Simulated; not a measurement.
**Cr(100) / 4 layers MgO / Cr(100): current against voltage**

How does Cr(100) / 4 layers MgO / Cr(100) conduct as the bias rises, and where does the voltage fall?

Program: an electronic-structure code. Level of theory: plane-wave DFT, PBE+D3(BJ), PAW files; relaxation of a short slab with its lowest layers held; PAW set soft_1, in the first sound run; inputs show where later runs differ. Results are calculated unless marked as measured.

## (1) Starting point

The cell holds 16 atoms: 8 Cr, 4 O and 4 Mg. Cell: a = 2.884 Å, b = 2.884 Å, c = 34.434 Å, α = 90.0°, β = 90.0°, γ = 90.0°. It derives from MgO and Cr. Vacuum lies along c.

## (2) Relaxation of a short slab

The distances at the junction aren't known in advance. A short slab of four layers a side finds them cheaply; its lowest layers are held. D3(BJ) dispersion is added in case the barrier binds weakly; it also acts between the metal's atoms, where it tends to overbind.

input.yaml reads:

```yaml
crystal:
  lattice:
    - [2.8839, 0.0, 0.0]
    - [0.0, 2.8839, 0.0]
    - [0.0, 0.0, 34.4341145729]
  atoms:
    - { symbol: Cr, position: [0.5, 0.5, 0.1742458046] }
    - { symbol: Cr, position: [0.0, 0.0, 0.2161214276] }
    - { symbol: Cr, position: [0.5, 0.5, 0.2579970506] }
    - { symbol: Cr, position: [0.0, 0.0, 0.2998726736] }
    - { symbol: O, position: [0.0, 0.0, 0.3616940783] }
    - { symbol: Mg, position: [0.5, 0.5, 0.3616940783] }
    - { symbol: O, position: [0.5, 0.5, 0.4248570586] }
    - { symbol: Mg, position: [0.0, 0.0, 0.4248570586] }
    - { symbol: O, position: [0.0, 0.0, 0.488020039] }
    - { symbol: Mg, position: [0.5, 0.5, 0.488020039] }
    - { symbol: O, position: [0.5, 0.5, 0.5511830194] }
    - { symbol: Mg, position: [0.0, 0.0, 0.5511830194] }
    - { symbol: Cr, position: [0.5, 0.5, 0.6130044241] }
    - { symbol: Cr, position: [0.0, 0.0, 0.6548800471] }
    - { symbol: Cr, position: [0.5, 0.5, 0.6967556701] }
    - { symbol: Cr, position: [0.0, 0.0, 0.7386312931] }
kpoints:
  mp_grid: { grid: [9, 9, 1] }
hamiltonian:
  xc: pbe
  dispersion: d3bj
  pseudopotentials: { kind: paw, paw: { folder: soft_1 } }
scf:
  occupations: { method: fermi_dirac, width: 0.1 }
relax:
  f_tol: 0.03
  max_steps: 80
  constraints: [{ sites: [0, 1] }]
output:
  write_potential: true
  write_density: true
  volumetric_format: npy
```

Run with:

```sh
dft run input.yaml --threads 4 --pin off --max-ram 15360MiB --backend cpu --events-out ev --progress --plain --runs-dir out
```

Numbers of over 12 decimals in the logs are rounded to 6 here.

Log:

```text
Warning: crystal.symmetry: narrowed to the stabiliser of the relax constraints — unitary ops 16 → 8; lowered at sites 0, 1, 14, 15 (the operations that carried what is held of a site onto what its image site leaves free; the constrained walk keeps no symmetry that its constraints do not admit)
Engine: dft, x86_64-unknown-linux-gnu
Pseudopotentials: kind: paw
Pseudopotential: Cr, paw, valence charge 14, recommended cutoff 420 eV (normal), soft_1/Cr.paw
Pseudopotential: O, paw, valence charge 6, recommended cutoff 420 eV (normal), soft_1/O.paw
Pseudopotential: Mg, paw, valence charge 10, recommended cutoff 420 eV (normal), soft_1/Mg.paw
Functional definition: PBE
  parameter kappa = 0.804
  parameter beta = 0.066725
  exchange = pbe_x(kappa = kappa, mu = beta*pi^2/3)
  correlation = pbe_c(beta = beta)
Crystal: 16 atoms, lattice volume = 286.384 Å³
Basis set: ecut = 420 eV, 5583 PW (Γ), exchange–correlation on 40×40×480 points (8 copies of the dense FFT grid, shifted against one another)
Bands: 106, of which v1, the nominal top of the filled ones, is band 88 counted from 1 (87 counted from 0)
Symmetry: 8 space group operations
k-points: 15 of 81
Non-local potential: Cr, projectors of the file, l = 0: 3, l = 1: 2, l = 2: 3, l = 3: 1
Non-local potential: O, projectors of the file, l = 0: 2, l = 1: 2, l = 2: 1
Non-local potential: Mg, projectors of the file, l = 0: 3, l = 1: 2, l = 2: 1
PAW form: soft (Blöchl's): semilocal exchange-correlation on the pseudo side does not see the compensation charge
PAW one-centre angular grid: Cr, 590 points (default); XC on 64 Gauss nodes
PAW one-centre angular grid: O, 110 points (default); XC on 64 Gauss nodes
PAW one-centre angular grid: Mg, 110 points (default); XC on 64 Gauss nodes
Initial density: superposition of atomic densities (neutral atoms: chi_scale 0, normalization atom)
Initial wavefunctions: pseudopotential atomic-orbital guess
Functional: x = pbe(κ = 0.804, μ = 0.219515), c = pbe(β = 0.066725)
SCF iter   1: F=—  HF=-37018.264994 eV  |F-HF|=—  |Δ(HF+E_count)|=         —  Δρ=1.81e-1  dr2=2.24e2  ethr=3.10e-3  ⟨swp⟩=7.9  Hψ=7028  notcnv=0
preconditioner: auto → LDOS  [metal: Δε(μ)=0.102 eV  Ē_g=8.023 eV  σ=0.100 eV  W_gap=0.25  n_scr=78 (ndim 8)  ℏωp=19.6 eV  f_vac=0.346  D(μ)=10.51/eV (n_scr^D=88)  β→1.0]
SCF iter   2: F=—  HF=-37038.500332 eV  |F-HF|=—  |Δ(HF+E_count)|=    2.02e1  Δρ=2.90e-1  dr2=5.03e2  ethr=3.10e-3  ⟨swp⟩=5.8  Hψ=4869  notcnv=0  defer=1  recentre
SCF iter   3: F=—  HF=-36997.707472 eV  |F-HF|=—  |Δ(HF+E_count)|=    4.08e1  Δρ=5.54e-2  dr2=1.77e1  ethr=3.10e-3  ⟨swp⟩=4.5  Hψ=4706  notcnv=0
SCF iter   4: F=—  HF=-36996.572566 eV  |F-HF|=—  |Δ(HF+E_count)|=    1.13e0  Δρ=1.72e-2  dr2=1.88e0  ethr=3.10e-3  ⟨swp⟩=2.3  Hψ=2430  notcnv=0
SCF iter   5: F=—  HF=-36996.494252 eV  |F-HF|=—  |Δ(HF+E_count)|=   7.83e-2  Δρ=1.53e-2  dr2=2.61e0  ethr=1.07e-3  ⟨swp⟩=2.6  Hψ=2555  notcnv=0
SCF iter   6: F=—  HF=-36996.493090 eV  |F-HF|=—  |Δ(HF+E_count)|=   1.16e-3  Δρ=8.85e-3  dr2=7.97e-1  ethr=1.07e-3  ⟨swp⟩=2.2  Hψ=1860  notcnv=0
SCF iter   7: F=—  HF=-36996.477523 eV  |F-HF|=—  |Δ(HF+E_count)|=   1.56e-2  Δρ=1.80e-3  dr2=2.30e-2  ethr=4.53e-4  ⟨swp⟩=2.3  Hψ=2350  notcnv=0
SCF iter   8: F=—  HF=-36996.477065 eV  |F-HF|=—  |Δ(HF+E_count)|=   4.58e-4  Δρ=7.56e-4  dr2=2.90e-3  ethr=1.31e-5  ⟨swp⟩=2.0  Hψ=2290  notcnv=0
SCF iter   9: F=—  HF=-36996.476638 eV  |F-HF|=—  |Δ(HF+E_count)|=   4.27e-4  Δρ=3.51e-4  dr2=9.31e-4  ethr=1.65e-6  ⟨swp⟩=2.2  Hψ=2237  notcnv=0
SCF iter  10: F=—  HF=-36996.476642 eV  |F-HF|=—  |Δ(HF+E_count)|=   4.35e-6  Δρ=1.87e-4  dr2=3.33e-4  ethr=5.29e-7  ⟨swp⟩=2.1  Hψ=2095  notcnv=0  defer=1
SCF iter  11: F=—  HF=-36996.476644 eV  |F-HF|=—  |Δ(HF+E_count)|=   1.98e-6  Δρ=6.45e-5  dr2=2.94e-5  ethr=1.89e-7  ⟨swp⟩=2.0  Hψ=1949  notcnv=0
SCF iter  12: F=-36996.476639 eV  HF=-36996.476644 eV  |F-HF|=5.85e-6  |Δ(HF+E_count)|=   3.78e-7  Δρ=2.72e-5  dr2=7.83e-6  ethr=1.28e-8  ⟨swp⟩=12.7  Hψ=15253  notcnv=0
SCF 1 converged in 12 iterations: F = -36996.476639 eV  dr2 = 7.83e-6
  greatest PAW one-centre occupation: 1.000 electrons in one spin orbital (limit 2), on the Cr atom at site 1 (counted from 0), in its partial waves of l = 0
relax step   1: F+E_penalty+E_count = -36996.47663857 eV  Δ(F+E_penalty+E_count) = +0.000e0 eV  max|allowed force component| = 1.636e0 eV/Å  Δτ_max = 0.0000 Å  (12 SCF iters, dr2 threshold 2.25e-5 eV, accepted)
Initial density: handed on by an earlier stage of this run
Initial wavefunctions: those handed on with the density
SCF iter   1: F=—  HF=-36997.241149 eV  |F-HF|=—  |Δ(HF+E_count)|=         —  Δρ=4.16e-2  dr2=2.48e1  ethr=3.10e-3  ⟨swp⟩=4.7  Hψ=3693  notcnv=0
preconditioner: auto → LDOS  [metal: Δε(μ)=0.007 eV  Ē_g=6.210 eV  σ=0.100 eV  W_gap=0.02  n_scr=78 (ndim 8)  ℏωp=19.6 eV  f_vac=0.355  D(μ)=14.00/eV (n_scr^D=124)  β→1.0]
SCF iter   2: F=—  HF=-36997.015194 eV  |F-HF|=—  |Δ(HF+E_count)|=   2.26e-1  Δρ=2.22e-2  dr2=2.29e0  ethr=3.10e-3  ⟨swp⟩=2.0  Hψ=2056  notcnv=0
SCF iter   3: F=—  HF=-36996.959386 eV  |F-HF|=—  |Δ(HF+E_count)|=   5.58e-2  Δρ=1.32e-2  dr2=8.29e-1  ethr=1.30e-3  ⟨swp⟩=2.2  Hψ=2083  notcnv=0
SCF iter   4: F=—  HF=-36996.937155 eV  |F-HF|=—  |Δ(HF+E_count)|=   2.22e-2  Δρ=1.40e-3  dr2=8.69e-3  ethr=4.71e-4  ⟨swp⟩=2.3  Hψ=2011  notcnv=0
SCF iter   5: F=—  HF=-36996.935876 eV  |F-HF|=—  |Δ(HF+E_count)|=   1.28e-3  Δρ=6.59e-4  dr2=6.69e-3  ethr=4.94e-6  ⟨swp⟩=3.0  Hψ=2354  notcnv=0
SCF iter   6: F=—  HF=-36996.935951 eV  |F-HF|=—  |Δ(HF+E_count)|=   7.49e-5  Δρ=2.46e-4  dr2=6.81e-4  ethr=3.80e-6  ⟨swp⟩=1.3  Hψ=1594  notcnv=0
SCF iter   7: F=-36996.935960 eV  HF=-36996.935999 eV  |F-HF|=3.87e-5  |Δ(HF+E_count)|=   4.75e-5  Δρ=8.16e-5  dr2=6.72e-5  ethr=5.68e-8  ⟨swp⟩=12.1  Hψ=15119  notcnv=0
SCF 2 converged in 7 iterations: F = -36996.935960 eV  dr2 = 6.72e-5
  greatest PAW one-centre occupation: 1.000 electrons in one spin orbital (limit 2), on the Cr atom at site 14 (counted from 0), in its partial waves of l = 0
relax step   2: F+E_penalty+E_count = -36996.93595998 eV  Δ(F+E_penalty+E_count) = -4.593e-1 eV  max|allowed force component| = 1.318e0 eV/Å  Δτ_max = 0.1911 Å  (7 SCF iters, dr2 threshold 1.00e-4 eV, accepted)
SCF iter   1: F=—  HF=-36997.584930 eV  |F-HF|=—  |Δ(HF+E_count)|=         —  Δρ=4.41e-2  dr2=2.30e1  ethr=3.10e-3  ⟨swp⟩=5.0  Hψ=3834  notcnv=0
preconditioner: auto → LDOS  [metal: Δε(μ)=0.076 eV  Ē_g=6.183 eV  σ=0.100 eV  W_gap=0.18  n_scr=78 (ndim 8)  ℏωp=19.6 eV  f_vac=0.361  D(μ)=11.42/eV (n_scr^D=96)  β→1.0]
[...]
SCF 3 converged in 8 iterations: F = -36997.236291 eV  dr2 = 6.37e-5
  Residual-converged pass: ⟨swp⟩=1.0  Hψ=1650  notcnv=0  max |occ|·‖R‖ = 7.1e-9 eV (tolerance 1.0e-8 eV)  dr2=6.37e-5  dr2_onsite=1.59e-6  max |Δocc| = 1.7e-11
  greatest PAW one-centre occupation: 1.000 electrons in one spin orbital (limit 2), on the Cr atom at site 2 (counted from 0), in its partial waves of l = 0
relax step   3: F+E_penalty+E_count = -36997.23629095 eV  Δ(F+E_penalty+E_count) = -3.003e-1 eV  max|allowed force component| = 5.655e-1 eV/Å  Δτ_max = 0.1924 Å  (8 SCF iters, dr2 threshold 1.00e-4 eV, accepted)
[...]
relax step   4: F+E_penalty+E_count = -36997.32255947 eV  Δ(F+E_penalty+E_count) = -8.627e-2 eV  max|allowed force component| = 1.730e-1 eV/Å  Δτ_max = 0.2000 Å  (9 SCF iters, dr2 threshold 5.88e-5 eV, accepted)
[...]
relax step   5: F+E_penalty+E_count = -36997.36548339 eV  Δ(F+E_penalty+E_count) = -4.292e-2 eV  max|allowed force component| = 5.414e-2 eV/Å  Δτ_max = 0.2000 Å  (11 SCF iters, dr2 threshold 2.80e-6 eV, accepted)
[...]
relax step   6: F+E_penalty+E_count = -36997.37228692 eV  Δ(F+E_penalty+E_count) = -6.804e-3 eV  max|allowed force component| = 7.857e-2 eV/Å  Δτ_max = 0.1439 Å  (12 SCF iters, accepted)
[...]
relax step   7: F+E_penalty+E_count = -36997.37362765 eV  Δ(F+E_penalty+E_count) = -1.341e-3 eV  max|allowed force component| = 3.163e-2 eV/Å  Δτ_max = 0.0244 Å  (9 SCF iters, accepted)
SCF iter   1: F=—  HF=-36997.374536 eV  |F-HF|=—  |Δ(HF+E_count)|=         —  Δρ=1.66e-3  dr2=3.98e-2  ethr=5.70e-5  ⟨swp⟩=2.2  Hψ=2372  notcnv=0
preconditioner: auto → LDOS  [metal: Δε(μ)=0.015 eV  Ē_g=6.206 eV  σ=0.100 eV  W_gap=0.04  n_scr=78 (ndim 8)  ℏωp=19.6 eV  f_vac=0.375  D(μ)=13.57/eV (n_scr^D=116)  β→1.0]
SCF iter   2: F=—  HF=-36997.374130 eV  |F-HF|=—  |Δ(HF+E_count)|=   4.06e-4  Δρ=1.06e-3  dr2=4.58e-3  ethr=2.26e-5  ⟨swp⟩=1.2  Hψ=1833  notcnv=0
SCF iter   3: F=—  HF=-36997.373987 eV  |F-HF|=—  |Δ(HF+E_count)|=   1.43e-4  Δρ=6.40e-4  dr2=1.85e-3  ethr=2.60e-6  ⟨swp⟩=2.0  Hψ=2024  notcnv=0
SCF iter   4: F=—  HF=-36997.373932 eV  |F-HF|=—  |Δ(HF+E_count)|=   5.54e-5  Δρ=7.02e-5  dr2=2.44e-5  ethr=1.05e-6  ⟨swp⟩=1.9  Hψ=1674  notcnv=0
SCF iter   5: F=—  HF=-36997.373793 eV  |F-HF|=—  |Δ(HF+E_count)|=   1.38e-4  Δρ=2.00e-5  dr2=4.38e-6  ethr=1.39e-8  ⟨swp⟩=3.0  Hψ=3149  notcnv=0
SCF iter   6: F=—  HF=-36997.373794 eV  |F-HF|=—  |Δ(HF+E_count)|=   1.21e-6  Δρ=1.49e-5  dr2=1.79e-6  ethr=2.49e-9  ⟨swp⟩=2.0  Hψ=2068  notcnv=0
SCF iter   7: F=—  HF=-36997.373795 eV  |F-HF|=—  |Δ(HF+E_count)|=   3.18e-7  Δρ=5.70e-6  dr2=1.71e-7  ethr=1.02e-9  ⟨swp⟩=2.0  Hψ=2004  notcnv=0
SCF iter   8: F=-36997.373795 eV  HF=-36997.373795 eV  |F-HF|=3.09e-8  |Δ(HF+E_count)|=   4.18e-8  Δρ=2.92e-6  dr2=4.67e-8  ethr=5.68e-11  ⟨swp⟩=11.0  Hψ=11491  notcnv=0
SCF 8 converged in 8 iterations: F = -36997.373795 eV  dr2 = 4.67e-8
relax step   8: F+E_penalty+E_count = -36997.37379482 eV  Δ(F+E_penalty+E_count) = -1.672e-4 eV  max|allowed force component| = 1.980e-3 eV/Å  Δτ_max = 0.0058 Å  (8 SCF iters, accepted)
NSCF: frozen V_eff on 15 k-points
the band table was solved once a step of the walk had ended and its energy, with any forces and stress, was formed, with the checks that follow a solve (6919 applications of the Hamiltonian). They found nothing against the state; the energy, forces and stress were not computed again (output.eigenvalues in the input reference)
WARN: The output density's exchange-correlation potential varies sharply where the density is thin. Do not read a vacuum level from v_tot or v_xc, or from such a field of the output density. On a cell that repeats whose density bears no net charge and no dipole along the vacuum's axis use v_es (v_loc + v_h of the components); under efield.dipole_correction with no amplitude use v_es + v_field, which holds any externa [...]
SCF converged after 8 iterations
Free energy (F): -36997.373795 eV
Harris-Foulkes:  -36997.373795 eV  (|F-HF|=3.09e-8)
Internal energy: -36996.934798 eV  (E = F + TS)
E sigma→0 (E₀):  -36997.154296 eV
Entropy (-TS):   -0.438997 eV (-27.437 meV/atom)
Fermi energy:    7.611542 eV
--- Per-component energies (eV) ---
  E_band       = -3863.550817
  E_kinetic    = 3403.715499
  E_local      = -310000.849276  (includes V_loc(G=0)·N_el)
  E_nonlocal   = 1332.655303
  E_hartree    = 152802.992510
  E_xc         = -1328.487570
  E_vxc        = -1694.199868  (∫ρ·V_xc dr)
  E_paw        = -11607.934397  (= ΣΔE_a)
  E_vpaw       = -2510.882447  (= ΣTr[D̂ρ^β])
  E_aug_tail   = 0.008718  (compensation charges beyond the density's cutoff)
  E_ewald      = 128406.446546
  E_disp       = -5.482131  (pairwise vdW)
  E_smearing   = -0.438997  (= −TS)
  E_closure    = 0.000000  (closes the sum)
  Σ components = -36997.373795   (vs F -36997.373795, Δ=0.00e0)
--- Forces (eV/Å), atoms counted from 1 ---
  atom   1  Cr    -0.00000000     0.00000000     1.85213026
  atom   2  Cr     0.00000000     0.00000000    -1.85531446
  atom   3  Cr    -0.00000000     0.00000000     0.00051934
  atom   4  Cr     0.00000000     0.00000000    -0.00034449
  atom   5  O      0.00000000     0.00000000    -0.00092800
  atom   6  Mg    -0.00000000     0.00000000     0.00097312
  atom   7  O     -0.00000000     0.00000000     0.00079252
  atom   8  Mg    -0.00000000     0.00000000    -0.00037585
  atom   9  O      0.00000000     0.00000000     0.00003827
  atom  10  Mg     0.00000000     0.00000000     0.00057206
  atom  11  O      0.00000000     0.00000000    -0.00167168
  atom  12  Mg     0.00000000     0.00000000     0.00198000
  atom  13  Cr    -0.00000000     0.00000000     0.00094754
  atom  14  Cr     0.00000000     0.00000000    -0.00112061
  atom  15  Cr     0.00000000     0.00000000     0.00153577
  atom  16  Cr    -0.00000000     0.00000000     0.00041729
  max |Σ_I F_I| component: 1.51e-4 eV/Å
--- Band table (eV; the first three rows and the last of 15) ---
  k-point 0: bands = [... 84 lower, 7.3967, 7.3967, 7.4384, 7.4556, 7.4556, 7.5042, 7.8922, 7.9619, ... 14 higher]
  k-point 1: bands = [... 84 lower, 7.3518, 7.4390, 7.4865, 7.5075, 7.6182, 7.6532, 7.7328, 7.9342, ... 14 higher]
  k-point 2: bands = [... 84 lower, 7.1305, 7.3771, 7.3912, 7.4761, 7.5350, 7.6313, 8.0916, 8.2715, ... 14 higher]
  k-point 14: bands = [... 84 lower, 7.8804, 8.1233, 8.2501, 8.3291, 8.4976, 8.6621, 8.7201, 8.7934, ... 14 higher]
--- Relaxed structure (8 steps of the walk, 8 accepted, 0 SCFs on fresh bases) ---
  F+E_penalty+E_count = -36997.37379482 eV   max|allowed force component| = 1.980e-3 eV/Å
  atoms:
    - { symbol: Cr, position: [0.5, 0.5, 0.174246] }
    - { symbol: Cr, position: [0.0, 0.0, 0.216121] }
    - { symbol: Cr, position: [0.5, 0.5, 0.259031] }
    - { symbol: Cr, position: [0, 0.0, 0.294206] }
    - { symbol: O, position: [0, 0.0, 0.354550] }
    - { symbol: Mg, position: [0.5, 0.5, 0.352478] }
    - { symbol: O, position: [0.5, 0.5, 0.415835] }
    - { symbol: Mg, position: [0, 0.0, 0.416250] }
    - { symbol: O, position: [0, 0.0, 0.478442] }
    - { symbol: Mg, position: [0.5, 0.5, 0.478207] }
    - { symbol: O, position: [0.5, 0.5, 0.539778] }
    - { symbol: Mg, position: [0, 0.0, 0.541971] }
    - { symbol: Cr, position: [0.5, 0.5, 0.600302] }
    - { symbol: Cr, position: [0, 0.0, 0.633193] }
    - { symbol: Cr, position: [0.5, 0.5, 0.679975] }
    - { symbol: Cr, position: [0, 0.0, 0.712658] }
```

The job ended after 72 s (4 threads of Intel Xeon Platinum 8488C (Sapphire Rapids), shared host; peak memory 1.2 GiB; 4.7 min of CPU time).

This run has no spin polarisation, although Cr can carry a moment.

The steps of the relaxation:

| step | energy less that of the first step (eV) | largest force component (eV/Å) |
| --- | --- | --- |
| 1 | 0.0000 | 1.6355 |
| 2 | -0.4593 | 1.3182 |
| 3 | -0.7597 | 0.5655 |
| 4 | -0.8459 | 0.1730 |
| 5 | -0.8888 | 0.0541 |
| 6 | -0.8956 | 0.0786 |
| 7 | -0.8970 | 0.0316 |
| 8 | -0.8972 | 0.0020 |

The atoms that moved most (Å):

| atom | dx | dy | dz | length |
| --- | --- | --- | --- | --- |
| Cr16 | 0.000 | 0.000 | -0.894 | 0.894 |
| Cr14 | 0.000 | 0.000 | -0.747 | 0.747 |
| Cr15 | 0.000 | 0.000 | -0.578 | 0.578 |
| Cr13 | 0.000 | 0.000 | -0.437 | 0.437 |
| O11 | 0.000 | 0.000 | -0.393 | 0.393 |
| Mg10 | 0.000 | 0.000 | -0.338 | 0.338 |
| O9 | 0.000 | 0.000 | -0.330 | 0.330 |
| Mg6 | 0.000 | 0.000 | -0.317 | 0.317 |

This step gave:

```
free energy             : -36997.3738 eV
energy at zero smearing : -36997.1543 eV
Fermi energy            : 7.612 eV
```

One spacing between layers goes from 1.44 Å at the start to 1.13 Å. The largest force component on a free atom ends at 0.0020 eV/Å, under the tolerance of 0.03, after 8 steps.

(Part 1 of 2 ends here.)

[Logs are printed without paths, hosts, clocks, repeated set-up lines and the standing remarks that a program may print on its own settings, such as how far it seeks lower states.]

[Hosts, paths, dates, database ids (printed as entryN), source tags and the programs' standing remarks are cut or masked in the printed files.]
